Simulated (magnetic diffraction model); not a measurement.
# Which magnetic order? KDy3Al3Cu2

Space group P-62m (no. 189), a = 7.7390 Å, c = 4.3370 Å.

| site | atom | x | y | z |
| --- | --- | --- | --- | --- |
| 3g | Dy | 0.4108 | 0 | 1/2 |
| 2c | Cu | 2/3 | 1/3 | 0 |
| 1b | K | 0 | 0 | 1/2 |
| 3f | Al | 0.7662 | 0 | 0 |

This is a made-up structure (elements placed in a structure type, unrelaxed), so the numbers test the method and describe no known phase.

Only Dy is taken to order (form factors of Dy3+); orders and moment sizes are assumed, and not adapted to the symmetry. Radiation: neutrons of λ = 2.52 Å (absorption by Dy left out), 5° to 90°; isotropic B of 0.24 Å² (Dy), 0.27 Å² (Cu), 0.38 Å² (K) and 0.34 Å² (Al). Simulated constant-wavelength pattern: nuclear and magnetic terms add, the magnetic one as |2.695 fm × Σ f S⊥ exp(2πi Q·r) exp(−B s²)|², summed over all Q at one angle with the factor 1/(sin²θ cos θ). For collinear order S is the moment m, which repeats by lattice and centring translations R with the sign exp(−2πi k·R). Free-ion form factors, Sears's scattering lengths of 1992, no absorption; a label names one of the reflections at its angle. The strongest nuclear line in the range is 100, and lines under 0.2 are left out.

Above the ordering temperature:

```csv
2θ (°),index,I
21.67,(1 0 0),13.7
33.78,(0 0 1),11.8
38.01,(1 1 0),26.3
40.49,(1 0 1),1.3
44.17,(2 0 0),15.6
51.75,(1 1 1),100.0
56.74,(2 0 1),74.5
59.66,(2 1 0),35.4
68.67,(3 0 0),22.0
70.34,(2 1 1),17.8
71.05,(0 0 2),26.7
75.28,(1 0 2),3.1
78.75,(3 0 1),1.2
81.27,(2 2 0),8.3
83.53,(1 1 2),15.6
85.35,(3 1 0),40.5
87.59,(2 0 2),11.5
```

Below it (cell unchanged):

```
2θ (°)      I
 21.67   26.1
 33.78   73.7
 38.01   70.1
 40.49   12.8
 44.17   36.1
 51.75  165.6
 56.74  107.4
 59.66   47.4
 68.67   25.4
 70.34   39.0
 71.05   39.4
 75.28    6.6
 78.75    7.4
 81.27   10.1
 83.53   45.0
 85.35   61.6
 87.59   28.3
```

**Question.** Find the propagation vector, then choose among these models:
A. collinear moments along [120], 8.6 μB on Dy; signs + at (0.4108, 0, 1/2), − at (0.5892, 0.5892, 1/2), − at (0, 0.4108, 1/2)
B. collinear moments along [100], 8.6 μB on Dy; signs + at (0.4108, 0, 1/2), + at (0.5892, 0.5892, 1/2), + at (0, 0.4108, 1/2)
C. collinear moments along [120], 8.6 μB on Dy; signs + at (0.4108, 0, 1/2), + at (0.5892, 0.5892, 1/2), + at (0, 0.4108, 1/2)
D. collinear moments along [100], 8.6 μB on Dy; signs + at (0.4108, 0, 1/2), − at (0.5892, 0.5892, 1/2), − at (0, 0.4108, 1/2)

No line moves, and magnetic intensity falls on nuclear lines such as the one at 51.75°, so the magnetic cell equals the chemical primitive cell: k = 0.

Magnetic intensity, observed (below minus above) and for each model:

| 2θ (°) | index | observed | A | B | C | D |
| --- | --- | --- | --- | --- | --- | --- |
| 21.67 | (1 0 0) | 12.4 | 55.0 | 12.4 | 12.4 | 143.2 |
| 33.78 | (0 0 1) | 61.9 | 6.9 | 61.9 | 61.9 | 6.9 |
| 38.01 | (1 1 0) | 43.8 | 27.1 | 43.8 | 43.8 | 8.1 |
| 40.49 | (1 0 1) | 11.6 | 85.1 | 11.6 | 11.6 | 99.3 |
| 51.75 | (1 1 1) | 65.5 | 31.9 | 65.5 | 65.5 | 20.8 |
| 59.66 | (2 1 0) | 12.0 | 8.8 | 12.0 | 12.0 | 32.4 |
| 70.34 | (2 1 1) | 21.2 | 24.1 | 21.2 | 21.2 | 48.9 |
| 75.28 | (1 0 2) | 3.5 | 27.0 | 3.5 | 3.5 | 28.2 |

Models B and C match alike on every line, so these data can't choose among them (such ties are often domains of one structure).

The structure used: k = (0 0 0), collinear moments along [120], 8.6 μB on Dy; signs + at (0.4108, 0, 1/2), + at (0.5892, 0.5892, 1/2), + at (0, 0.4108, 1/2).

[Logs are printed without paths, hosts, clocks, repeated set-up lines and the standing remarks that a program may print on its own settings, such as how far it seeks lower states.]
